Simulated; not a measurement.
Entries from a set of simulations; values are calculated unless marked as measured.

## LiTi2 (built on the sites of a database entry of Zr2Cu): phonons and vibrational spectra

The structure is tetragonal, space group I4/mmm (No. 139). The conventional cell has a = 2.754 Å, b = 2.754 Å, c = 14.041 Å, α = 90.00°, β = 90.00°, γ = 90.00°. Ti has 8 Ti at 2.72 to 2.75 Å nearest. Nearest to Li lie 4 Li at 2.75 Å. Farther neighbours are not listed.

```xyz
3
Lattice="-1.3770 1.3770 7.0203 1.3770 -1.3770 7.0203 1.3770 1.3770 -7.0203" Properties=species:S:1:pos:R:3 pbc="T T T"
Ti    0.0000    0.0000    4.4592
Ti    0.0000    0.0000    9.5815
Li    0.0000    0.0000    0.0000
```

```
method                                                  : DFT PBEsol, scalar-relativistic, plane waves, PAW
program                                                 : unnamed code
settings of one run                                     : cutoff 420 eV, 24×24×24 k-mesh, Methfessel-Paxton occupations, smearing width 0.2 eV
cost                                                    : 1 run, 5.3 min in all on 8 threads of Arm Neoverse V2, shared host (the runs of this entry)
notes                                                   : The structure was built from a prototype and need not be the compound’s stable phase. With no gap, or one that is small against the smearing, the frequencies hang on the k mesh and the smearing, most of all near Kohn anomalies. The phonon runs are without spin polarisation, although the cell has an odd electron count. The starting cell was built on a prototype and not taken from a measurement, so the phase need not exist. These are harmonic frequencies at zero temperature: anharmonic shifts, linewidths and thermal expansion are left out.
space group (within 0.01 Å)                             : I4/mmm
volume per atom                                         : 17.7 Å³
electronic character                                    : no gap on this mesh
highest optical mode at the zone centre (no LO-TO term) : 317 cm⁻¹
lowest optical zone-centre mode                         : 150 cm⁻¹
imaginary modes at Γ (the only wavevector solved)       : none
```

The structure is stable against zone-centre distortions, since no mode there is imaginary; other wavevectors were not solved, so zone-boundary instabilities are untested. The optical modes at Γ span 150 to 317 cm⁻¹.

[Logs are printed without paths, hosts, clocks, repeated set-up lines and the standing remarks that a program may print on its own settings, such as how far it seeks lower states.]

[Hosts, paths, dates, database ids (printed as entryN), source tags and the programs' standing remarks are cut or masked in the printed files.]
